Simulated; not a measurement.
# SiC/TaC: a contact from a semiconductor to a metal

Aim: where the metal's Fermi level sits in the semiconductor's gap in SiC/TaC, and what the stack passes. The semiconductor is SiC zinc blende(111), undoped, with its far face capped by hydrogen, and the metal is TaC rock salt(111), with SiC wurtzite(0001) between them (whole bilayers). After relaxation the nearest pair at the metal is Ta–C at 2.69 Å, along the normal. The common net has a side of 3.097 Å, which strains the semiconductor by +0.0 %, the layer between by +0.2 % and the metal by -2.2 %, against typed lattice constants near PBE's. The first steps treat the bulk crystals alone.

Calculated with an electronic-structure code; PBE DFT, plane waves, PAW files, in the first sound run; inputs show where later runs differ.

### Step 1. Starting point

The structure is cubic, space group F-43m (No. 216). The conventional cell has a = 4.380 Å, b = 4.380 Å, c = 4.380 Å, α = 90.00°, β = 90.00°, γ = 90.00°. Nearest to Si lie 4 C at 1.90 Å. C has 4 Si at 1.90 Å nearest. Farther neighbours are not listed.

### Step 2. The strained electrode, electrode SiC zinc blende(111)

The electrode is held to the junction's net and relaxed along the normal; its spacing is used for the ideal lead layers.

input.yaml

```yaml
crystal:
  lattice:
    - [3.097, 0.0, 0.0]
    - [-1.5485, 2.6820806755, 0.0]
    - [0.0, 0.0, 7.5866014998]
  atoms:
    - { symbol: Si, position: [0.0, 0.0, 0.0] }
    - { symbol: C, position: [0.0, 0.0, 0.25] }
    - { symbol: Si, position: [0.3333333333, 0.6666666667, 0.3333333333] }
    - { symbol: C, position: [0.3333333333, 0.6666666667, 0.5833333333] }
    - { symbol: Si, position: [0.6666666667, 0.3333333333, 0.6666666667] }
    - { symbol: C, position: [0.6666666667, 0.3333333333, 0.9166666667] }
kpoints:
  mp_grid: { grid: [12, 12, 4] }
scf:
  occupations: { method: fermi_dirac, width: 0.1 }
  max_iter: 150
hamiltonian:
  xc: pbe
relax:
  f_tol: 0.01
  max_steps: 40
  cell: { fix: [a, b, angles] }
```

Launch:

```
> dft run input.yaml --threads 4 --pin off --max-ram 16384MiB --backend cpu --events-out ev --progress --plain --runs-dir out
```

Numbers of over 12 decimals in the logs are rounded to 6 here.

Output:

```text
Engine: dft, aarch64-unknown-linux-gnu
Pseudopotentials: kind: paw
Pseudopotential: Si, paw, valence charge 4, recommended cutoff 420 eV (normal), Si.paw
Pseudopotential: C, paw, valence charge 4, recommended cutoff 420 eV (normal), C.paw
Functional definition: PBE
  parameter kappa = 0.804
  parameter beta = 0.066725
  exchange = pbe_x(kappa = kappa, mu = beta*pi^2/3)
  correlation = pbe_c(beta = beta)
Crystal: 6 atoms, lattice volume = 63.017 Å³
Basis set: ecut = 420 eV, 1225 PW (Γ), exchange–correlation on 48×48×108 points (8 copies of the dense FFT grid, shifted against one another)
Bands: 18, of which v1, the nominal top of the filled ones, is band 12 counted from 1 (11 counted from 0)
Symmetry: 18 space group operations
Space group: R3m (ITA 160), of the structure as read, at distance tolerance 4.0e-5 Å
k-points: 69 of 576 (time reversal used)
Non-local potential: Si, projectors of the file, l = 0: 2, l = 1: 2, l = 2: 2
Non-local potential: C, projectors of the file, l = 0: 2, l = 1: 2, l = 2: 1
PAW form: soft (Blöchl's): semilocal exchange-correlation on the pseudo side does not see the compensation charge
PAW one-centre angular grid: Si, 110 points (default); XC on 64 Gauss nodes
PAW one-centre angular grid: C, 110 points (default); XC on 64 Gauss nodes
Initial density: superposition of atomic densities (neutral atoms: chi_scale 0, normalization atom), corrected by the library's trained network
Initial wavefunctions: pseudopotential atomic-orbital guess
Functional: x = pbe(κ = 0.804, μ = 0.219515), c = pbe(β = 0.066725)
SCF iter   1: F=—  HF=-2661.480583 eV  |F-HF|=—  |Δ(HF+E_count)|=         —  Δρ=2.38e-3  dr2=3.80e-3  ethr=1.77e-3  ⟨swp⟩=5.7  Hψ=7146  notcnv=0
preconditioner: auto → none  [insulator: Δε(μ)=1.348 eV  Ē_g=11.854 eV  σ=0.100 eV  W_gap=1.00  n_scr=4 (ndim 8)  ℏωp=22.9 eV  f_vac=0.000  D(μ)=0.00/eV (n_scr^D=0)  ε∞_Penn≈4.7]
SCF iter   2: F=—  HF=-2661.480514 eV  |F-HF|=—  |Δ(HF+E_count)|=   6.86e-5  Δρ=5.54e-4  dr2=5.85e-5  ethr=1.58e-5  ⟨swp⟩=2.3  Hψ=2590  notcnv=0
SCF iter   3: F=—  HF=-2661.480679 eV  |F-HF|=—  |Δ(HF+E_count)|=   1.65e-4  Δρ=2.58e-4  dr2=1.20e-5  ethr=2.44e-7  ⟨swp⟩=2.8  Hψ=1980  notcnv=0
iter 4 did not close the SCF: its close was put off for the readings that it lacked (scf_convergence_deferred on its scf_iter line)
SCF iter   4: F=-2661.480725 eV  HF=-2661.480725 eV  |F-HF|=1.88e-7  |Δ(HF+E_count)|=   4.61e-5  Δρ=1.36e-5  dr2=5.17e-8  ethr=5.01e-8  ⟨swp⟩=2.0  Hψ=1946  notcnv=0
iter 5 did not close the SCF: its close was put off for the readings that it lacked (scf_convergence_deferred on its scf_iter line)
SCF iter   5: F=-2661.480725 eV  HF=-2661.480725 eV  |F-HF|=7.41e-10  |Δ(HF+E_count)|=   2.12e-7  Δρ=1.49e-6  dr2=9.24e-10  ethr=2.16e-10  ⟨swp⟩=2.0  Hψ=1968  notcnv=0
SCF iter   6: F=-2661.480725 eV  HF=-2661.480725 eV  |F-HF|=3.09e-11  |Δ(HF+E_count)|=  8.72e-10  Δρ=2.40e-7  dr2=2.16e-11  ethr=3.85e-12  ⟨swp⟩=1.4  Hψ=3467  notcnv=0
SCF 1 converged in 6 iterations: F = -2661.480725 eV  dr2 = 2.16e-11
  greatest PAW one-centre occupation: 0.643 electrons in one spin orbital (limit 2), on the C atom at site 5 (counted from 0), in its partial waves of l = 0
relax step   1: F+E_penalty+E_count = -2661.48072521 eV  Δ(F+E_penalty+E_count) = +0.000e0 eV  max|allowed force component| = 6.019e-4 eV/Å  Δτ_max = 0.0000 Å  P = -0.028 GPa  Ω = 63.017 Å³  fix = [a, b, alpha, beta, gamma]  reactions: a -0.015, b -0.015 GPa  (6 SCF iters, dr2 threshold 1.00e-7 eV, accepted)
Crystal: 6 atoms, lattice volume = 63.013 Å³
Initial density: handed on by an earlier stage of this run
Initial wavefunctions: those handed on with the density
iter 1 solved again at ethr=1.37e-9 eV; its pass at ethr=3.10e-3 eV (dr2=3.29e-7 eV) is discarded
SCF iter   1: F=—  HF=-2661.480711 eV  |F-HF|=—  |Δ(HF+E_count)|=         —  Δρ=2.20e-5  dr2=3.34e-7  ethr=1.37e-9  ⟨swp⟩=2.7  Hψ=6870  notcnv=0
preconditioner: auto → none  [insulator: Δε(μ)=1.373 eV  Ē_g=11.864 eV  σ=0.100 eV  W_gap=1.00  n_scr=4 (ndim 8)  ℏωp=22.9 eV  f_vac=0.000  D(μ)=0.00/eV (n_scr^D=0)  ε∞_Penn≈4.7]
SCF iter   2: F=—  HF=-2661.480735 eV  |F-HF|=—  |Δ(HF+E_count)|=   2.39e-5  Δρ=5.92e-6  dr2=1.72e-8  ethr=1.37e-9  ⟨swp⟩=2.0  Hψ=2070  notcnv=0
iter 3 did not close the SCF: its close was put off for the readings that it lacked (scf_convergence_deferred on its scf_iter line)
SCF iter   3: F=-2661.480735 eV  HF=-2661.480735 eV  |F-HF|=8.64e-11  |Δ(HF+E_count)|=   4.45e-9  Δρ=1.91e-6  dr2=1.30e-9  ethr=7.19e-11  ⟨swp⟩=2.1  Hψ=2054  notcnv=0
iter 4 did not close the SCF: its close was put off for the readings that it lacked (scf_convergence_deferred on its scf_iter line)
SCF iter   4: F=-2661.480735 eV  HF=-2661.480735 eV  |F-HF|=1.64e-11  |Δ(HF+E_count)|=  2.50e-11  Δρ=3.09e-7  dr2=2.37e-11  ethr=5.40e-12  ⟨swp⟩=2.0  Hψ=2072  notcnv=0
iter 5 did not close the SCF: its close was put off for the readings that it lacked (scf_convergence_deferred on its scf_iter line)
SCF iter   5: F=-2661.480735 eV  HF=-2661.480735 eV  |F-HF|=9.09e-13  |Δ(HF+E_count)|=  1.86e-11  Δρ=2.91e-8  dr2=3.26e-13  ethr=1.00e-12  ⟨swp⟩=1.0  Hψ=1242  notcnv=0
iter 6 did not close the SCF: its close was put off for the readings that it lacked (scf_convergence_deferred on its scf_iter line)
SCF iter   6: F=-2661.480735 eV  HF=-2661.480735 eV  |F-HF|=4.55e-13  |Δ(HF+E_count)|=  4.55e-13  Δρ=5.73e-9  dr2=1.10e-14  ethr=1.00e-12  ⟨swp⟩=1.0  Hψ=1242  notcnv=0
SCF iter   7: F=-2661.480735 eV  HF=-2661.480735 eV  |F-HF|=0.00e0  |Δ(HF+E_count)|=  1.36e-12  Δρ=1.24e-9  dr2=7.56e-16  ethr=1.00e-12  ⟨swp⟩=1.0  Hψ=2760  notcnv=0
SCF 2 converged in 7 iterations: F = -2661.480735 eV  dr2 = 7.56e-16
relax step   2: F+E_penalty+E_count = -2661.48073472 eV  Δ(F+E_penalty+E_count) = -9.504e-6 eV  max|allowed force component| = 1.022e-3 eV/Å  Δτ_max = 0.0000 Å  P = -0.011 GPa  Ω = 63.013 Å³  energy of the carried Pulay correction = +8.637e-6 eV  fix = [a, b, alpha, beta, gamma]  reactions: a -0.010, b -0.010 GPa  (7 SCF iters, dr2 threshold 7.10e-9 eV, accepted)
Initial wavefunctions: pseudopotential atomic-orbital guess (no wavefunctions were taken with the density)
iter 1 solved again at ethr=7.88e-8 eV; its pass at ethr=3.10e-3 eV (dr2=1.89e-5 eV) is discarded
SCF iter   1: F=—  HF=-2661.480711 eV  |F-HF|=—  |Δ(HF+E_count)|=         —  Δρ=4.10e-6  dr2=4.73e-9  ethr=7.88e-8  ⟨swp⟩=3.0  Hψ=10492  notcnv=0
eigensolver tolerance schedule: the retry pair's looser diagonalisation over-reported the residual by 3996.91 of it (diagonalisation noise at 0.11 of the residual, at the tolerance the schedule requests for it); recorded, not acted on — ethr = c·dr2/N_el stays at c = 1.0e-1
SCF iter   2: F=—  HF=-2661.480735 eV  |F-HF|=—  |Δ(HF+E_count)|=   2.40e-5  Δρ=2.24e-6  dr2=1.79e-9  ethr=1.97e-11  ⟨swp⟩=3.0  Hψ=2815  notcnv=0
SCF iter   3: F=—  HF=-2661.480735 eV  |F-HF|=—  |Δ(HF+E_count)|=  2.13e-10  Δρ=1.44e-6  dr2=6.54e-10  ethr=7.44e-12  ⟨swp⟩=1.0  Hψ=1242  notcnv=0
SCF iter   4: F=—  HF=-2661.480735 eV  |F-HF|=—  |Δ(HF+E_count)|=  4.27e-11  Δρ=9.20e-7  dr2=2.44e-10  ethr=2.73e-12  ⟨swp⟩=1.0  Hψ=1242  notcnv=0
SCF iter   5: F=—  HF=-2661.480735 eV  |F-HF|=—  |Δ(HF+E_count)|=  1.82e-12  Δρ=7.00e-7  dr2=1.37e-10  ethr=1.02e-12  ⟨swp⟩=1.0  Hψ=1242  notcnv=0
SCF iter   6: F=—  HF=-2661.480735 eV  |F-HF|=—  |Δ(HF+E_count)|=  9.09e-13  Δρ=5.39e-7  dr2=8.16e-11  ethr=1.00e-12  ⟨swp⟩=1.0  Hψ=1242  notcnv=0
iter 7 did not close the SCF: its close was put off for the readings that it lacked (scf_convergence_deferred on its scf_iter line)
SCF iter   7: F=-2661.480735 eV  HF=-2661.480735 eV  |F-HF|=1.82e-12  |Δ(HF+E_count)|=  9.09e-13  Δρ=2.86e-7  dr2=2.31e-11  ethr=1.00e-12  ⟨swp⟩=1.0  Hψ=1242  notcnv=0
iter 8 did not close the SCF: its close was put off for the readings that it lacked (scf_convergence_deferred on its scf_iter line)
SCF iter   8: F=-2661.480735 eV  HF=-2661.480735 eV  |F-HF|=4.55e-13  |Δ(HF+E_count)|=  9.09e-13  Δρ=1.04e-7  dr2=3.04e-12  ethr=1.00e-12  ⟨swp⟩=1.0  Hψ=1242  notcnv=0
iter 9 did not close the SCF: its close was put off for the readings that it lacked (scf_convergence_deferred on its scf_iter line)
SCF iter   9: F=-2661.480735 eV  HF=-2661.480735 eV  |F-HF|=4.55e-13  |Δ(HF+E_count)|=  9.09e-13  Δρ=3.64e-8  dr2=3.63e-13  ethr=1.00e-12  ⟨swp⟩=1.0  Hψ=1242  notcnv=0
iter 10 did not close the SCF: its close was put off for the readings that it lacked (scf_convergence_deferred on its scf_iter line)
SCF iter  10: F=-2661.480735 eV  HF=-2661.480735 eV  |F-HF|=1.36e-12  |Δ(HF+E_count)|=  4.55e-13  Δρ=3.81e-10  dr2=8.67e-17  ethr=1.00e-12  ⟨swp⟩=1.0  Hψ=1242  notcnv=0
SCF iter  11: F=-2661.480735 eV  HF=-2661.480735 eV  |F-HF|=9.09e-13  |Δ(HF+E_count)|=  9.09e-13  Δρ=4.02e-10  dr2=8.26e-17  ethr=1.00e-12  ⟨swp⟩=1.0  Hψ=2766  notcnv=0
SCF 3 converged in 11 iterations: F = -2661.480735 eV  dr2 = 8.26e-17
relax step   3: F+E_penalty+E_count = -2661.48073472 eV  Δ(F+E_penalty+E_count) = +2.274e-12 eV  max|allowed force component| = 1.022e-3 eV/Å  Δτ_max = 0.0000 Å  P = -0.012 GPa  Ω = 63.013 Å³  fix = [a, b, alpha, beta, gamma]  reactions: a -0.011, b -0.011 GPa  stress off target by 1.37e-2 GPa on what of the cell is left free  SCF on the basis re-selected at this cell (its energy is not comparable with the rows above)  (11 SCF iters)
basis re-selected at this cell: Δ(F+E_penalty+E_count) = +2.274e-12 eV, ΔP = -0.000 GPa vs the last step (what re-selecting the basis moved, of the pressure what is left beyond the Pulay correction that the steps carried, after the strain that the cell walked since its last selection, with what the two solves' SCF thresholds leave and, on support functions, any second-order correction that the steps lacked; it is no  [...]
SCF converged after 11 iterations
Free energy (F): -2661.480735 eV
Harris-Foulkes:  -2661.480735 eV  (|F-HF|=9.09e-13)
Internal energy: -2661.480680 eV  (E = F + TS)
E sigma→0 (E₀):  -2661.480708 eV
Entropy (-TS):   -0.000054 eV (-0.009 meV/atom)
Fermi energy:    10.071551 eV
--- Per-component energies (eV) ---
  E_band       = 82.509951
  E_kinetic    = 404.742827
  E_local      = -315.956988  (includes V_loc(G=0)·N_el)
  E_nonlocal   = 154.990211
  E_hartree    = 96.611039
  E_xc         = -315.708293
  E_vxc        = -327.066085  (∫ρ·V_xc dr)
  E_paw        = -1836.062422  (= ΣΔE_a)
  E_vpaw       = -27.422126  (= ΣTr[D̂ρ^β])
  E_aug_tail   = 0.000034  (compensation charges beyond the density's cutoff)
  E_ewald      = -850.097088
  E_smearing   = -0.000054  (= −TS)
  E_closure    = 0.000000  (closes the sum)
  Σ components = -2661.480735   (vs F -2661.480735, Δ=0.00e0)
--- Forces (eV/Å), atoms counted from 1 ---
  atom   1  Si    -0.00000000     0.00000000     0.00102225
  atom   2  C      0.00000000    -0.00000000    -0.00102214
  atom   3  Si    -0.00000000     0.00000000     0.00102225
  atom   4  C      0.00000000    -0.00000000    -0.00102214
  atom   5  Si    -0.00000000     0.00000000     0.00102225
  atom   6  C      0.00000000    -0.00000000    -0.00102214
  max |Σ_I F_I| component: 3.54e-7 eV/Å
--- Stress (GPa, compression-positive) ---
       -0.010601       0.000000      -0.000000
        0.000000      -0.010601      -0.000000
       -0.000000      -0.000000      -0.013740
  P = ⅓ Tr σ = -0.0116 GPa (-0.116 kbar)
--- Relaxed structure (2 steps of the walk, 2 accepted, 1 SCFs on fresh bases) ---
  F+E_penalty+E_count = -2661.48073472 eV   max|allowed force component| = 1.022e-3 eV/Å   (the final SCF, on the basis selected at the relaxed cell)
  cell:  # Å, volume = 63.0125 Å³
    - [3.097000, 0, 0]
    - [-1.548500, 2.682081, 0]
    - [0, 0, 7.586017]
  atoms:
    - { symbol: Si, position: [0, 0, -3.873759538431512e-6] }
    - { symbol: C, position: [0, 0, 0.250004] }
    - { symbol: Si, position: [0.333333, 0.666667, 0.333329] }
    - { symbol: C, position: [0.333333, 0.666667, 0.583337] }
    - { symbol: Si, position: [0.666667, 0.333333, 0.666663] }
    - { symbol: C, position: [0.666667, 0.333333, 0.916671] }
```

It took 5.1 s on 4 threads of Arm Neoverse V2, shared host; peak memory 0.42 GiB; 19 s of CPU time.

Little changed from the start: no atom moved by 0.005 Å and no cell edge by 0.1 %.

Numbers from this step:

- free energy: -2661.4807 eV
- Fermi energy: 10.07 eV
- pressure: -0.01165 GPa

### Step 3. The strained electrode, electrode TaC rock salt(111)

System of this step: TaC. The structure is trigonal, space group R-3m (No. 166). Conventional cell: a = 3.097 Å, b = 3.097 Å, c = 7.881 Å, α = 90.00°, β = 90.00°, γ = 120.00°. Ta has 6 C at 2.22 Å nearest. C has 6 Ta at 2.22 Å nearest. Farther neighbours are not listed.

The electrode is held to the junction's net and relaxed along the normal; its spacing is used for the ideal lead layers.

input.yaml, the sections that differ from step 2:

```yaml
crystal:
  lattice:
    - [3.097, 0.0, 0.0]
    - [-1.5485, 2.6820806755, 0.0]
    - [0.0, 0.0, 7.8810501371]
  atoms:
    - { symbol: Ta, position: [0.0, 0.0, 0.0] }
    - { symbol: C, position: [0.3333333333, 0.6666666667, 0.1666666667] }
    - { symbol: Ta, position: [0.6666666667, 0.3333333333, 0.3333333333] }
    - { symbol: C, position: [0.0, 0.0, 0.5] }
    - { symbol: Ta, position: [0.3333333333, 0.6666666667, 0.6666666667] }
    - { symbol: C, position: [0.6666666667, 0.3333333333, 0.8333333333] }
# kpoints, scf, hamiltonian, relax: as in step 2
```

Output:

```text
[...]
Crystal: 6 atoms, lattice volume = 65.463 Å³
Basis set: ecut = 420 eV, 1263 PW (Γ), exchange–correlation on 48×48×108 points (8 copies of the dense FFT grid, shifted against one another)
Bands: 32, of which v1, the nominal top of the filled ones, is band 26 counted from 1 (25 counted from 0)
Symmetry: 36 space group operations
[...]
k-points: 69 of 576
[...]
SCF iter   1: F=—  HF=-30553.066335 eV  |F-HF|=—  |Δ(HF+E_count)|=         —  Δρ=1.98e-3  dr2=1.59e-3  ethr=1.77e-3  ⟨swp⟩=5.3  Hψ=8981  notcnv=0
[...]
SCF iter   6: F=-30553.066419 eV  HF=-30553.066419 eV  |F-HF|=5.35e-10  |Δ(HF+E_count)|=   1.78e-9  Δρ=2.36e-6  dr2=2.33e-9  ethr=1.96e-10  ⟨swp⟩=2.9  Hψ=7544  notcnv=0
SCF 1 converged in 6 iterations: F = -30553.066419 eV  dr2 = 2.33e-9
[...]
relax step   1: F+E_penalty+E_count = -30553.06641936 eV  Δ(F+E_penalty+E_count) = +0.000e0 eV  max|allowed force component| = 5.096e-27 eV/Å  Δτ_max = 0.0000 Å  P = +9.322 GPa  Ω = 65.463 Å³  fix = [a, b, alpha, beta, gamma]  reactions: a +14.243, b +14.243 GPa  (6 SCF iters, dr2 threshold 1.00e-7 eV, accepted)
Crystal: 6 atoms, lattice volume = 65.354 Å³
[...]
SCF iter   4: F=-30553.066641 eV  HF=-30553.066641 eV  |F-HF|=9.86e-10  |Δ(HF+E_count)|=   2.00e-7  Δρ=5.19e-6  dr2=1.36e-8  ethr=1.18e-9  ⟨swp⟩=4.0  Hψ=6996  notcnv=0
SCF 2 converged in 4 iterations: F = -30553.066641 eV  dr2 = 1.36e-8
relax step   2: F+E_penalty+E_count = -30553.06664083 eV  Δ(F+E_penalty+E_count) = -2.215e-4 eV  max|allowed force component| = 6.366e-27 eV/Å  Δτ_max = 0.0000 Å  P = +9.923 GPa  Ω = 65.354 Å³  energy of the carried Pulay correction = +2.106e-4 eV  fix = [a, b, alpha, beta, gamma]  reactions: a +14.639, b +14.639 GPa  (4 SCF iters, dr2 threshold 6.00e-7 eV, accepted)
Crystal: 6 atoms, lattice volume = 65.407 Å³
[...]
SCF iter   3: F=-30553.066619 eV  HF=-30553.066619 eV  |F-HF|=7.07e-8  |Δ(HF+E_count)|=   3.88e-7  Δρ=1.77e-5  dr2=1.67e-7  ethr=1.18e-9  ⟨swp⟩=4.3  Hψ=7017  notcnv=0
SCF 3 converged in 3 iterations: F = -30553.066619 eV  dr2 = 1.67e-7
relax step   3: F+E_penalty+E_count = -30553.06661938 eV  Δ(F+E_penalty+E_count) = +2.145e-5 eV  max|allowed force component| = 1.312e-26 eV/Å  Δτ_max = 0.0000 Å  P = +9.631 GPa  Ω = 65.407 Å³  energy of the carried Pulay correction = +1.085e-4 eV  fix = [a, b, alpha, beta, gamma]  reactions: a +14.447, b +14.447 GPa  (3 SCF iters, dr2 threshold 6.00e-7 eV, accepted)
[...]
SCF iter   4: F=-30553.066508 eV  HF=-30553.066508 eV  |F-HF|=3.64e-12  |Δ(HF+E_count)|=  1.24e-10  Δρ=2.33e-7  dr2=2.61e-11  ethr=1.00e-12  ⟨swp⟩=4.8  Hψ=7616  notcnv=0
SCF 4 converged in 4 iterations: F = -30553.066508 eV  dr2 = 2.61e-11
relax step   4: F+E_penalty+E_count = -30553.06650755 eV  Δ(F+E_penalty+E_count) = +1.118e-4 eV  max|allowed force component| = 1.026e-27 eV/Å  Δτ_max = 0.0000 Å  P = +9.629 GPa  Ω = 65.407 Å³  fix = [a, b, alpha, beta, gamma]  reactions: a +14.445, b +14.445 GPa  stress off target by 5.01e-3 GPa on what of the cell is left free  SCF on the basis re-selected at this cell (its energy is not comparable with the rows above)  (4 SCF iters)
[...]
SCF converged after 4 iterations
Free energy (F): -30553.066508 eV
[...]
Internal energy: -30553.006641 eV  (E = F + TS)
E sigma→0 (E₀):  -30553.036574 eV
Entropy (-TS):   -0.059866 eV (-9.978 meV/atom)
Fermi energy:    20.313219 eV
[...]
--- Stress (GPa, compression-positive) ---
       14.445397      -0.000000       0.000000
        0.000000      14.445397      -0.000000
        0.000000      -0.000000      -0.005007
  P = ⅓ Tr σ = 9.6286 GPa (96.286 kbar)
--- Relaxed structure (3 steps of the walk, 3 accepted, 1 SCFs on fresh bases) ---
[...]
cell:  # Å, volume = 65.4070 Å³
    - [3.097000, 0, 0]
    - [-1.548500, 2.682081, 0]
    - [0, 0, 7.874284]
  atoms:
    - { symbol: Ta, position: [0, 0, 0] }
    - { symbol: C, position: [0.333333, 0.666667, 0.166667] }
    - { symbol: Ta, position: [0.666667, 0.333333, 0.333333] }
    - { symbol: C, position: [0, 0, 0.5] }
    - { symbol: Ta, position: [0.333333, 0.666667, 0.666667] }
    - { symbol: C, position: [0.666667, 0.333333, 0.833333] }
```

Wall time 4.8 s (4 threads); peak memory 0.43 GiB.

Little changed from the start: no atom moved by 0.005 Å and no cell edge by 0.1 %.

Numbers from this step:

* free energy: -30553.0665 eV
* Fermi energy: 20.31 eV
* pressure: 9.629 GPa

(Continued in part 2 of 6.)

[Logs are printed without paths, hosts, clocks, repeated set-up lines and the standing remarks that a program may print on its own settings, such as how far it seeks lower states.]

[Hosts, paths, dates, database ids (printed as entryN), source tags and the programs' standing remarks are cut or masked in the printed files.]
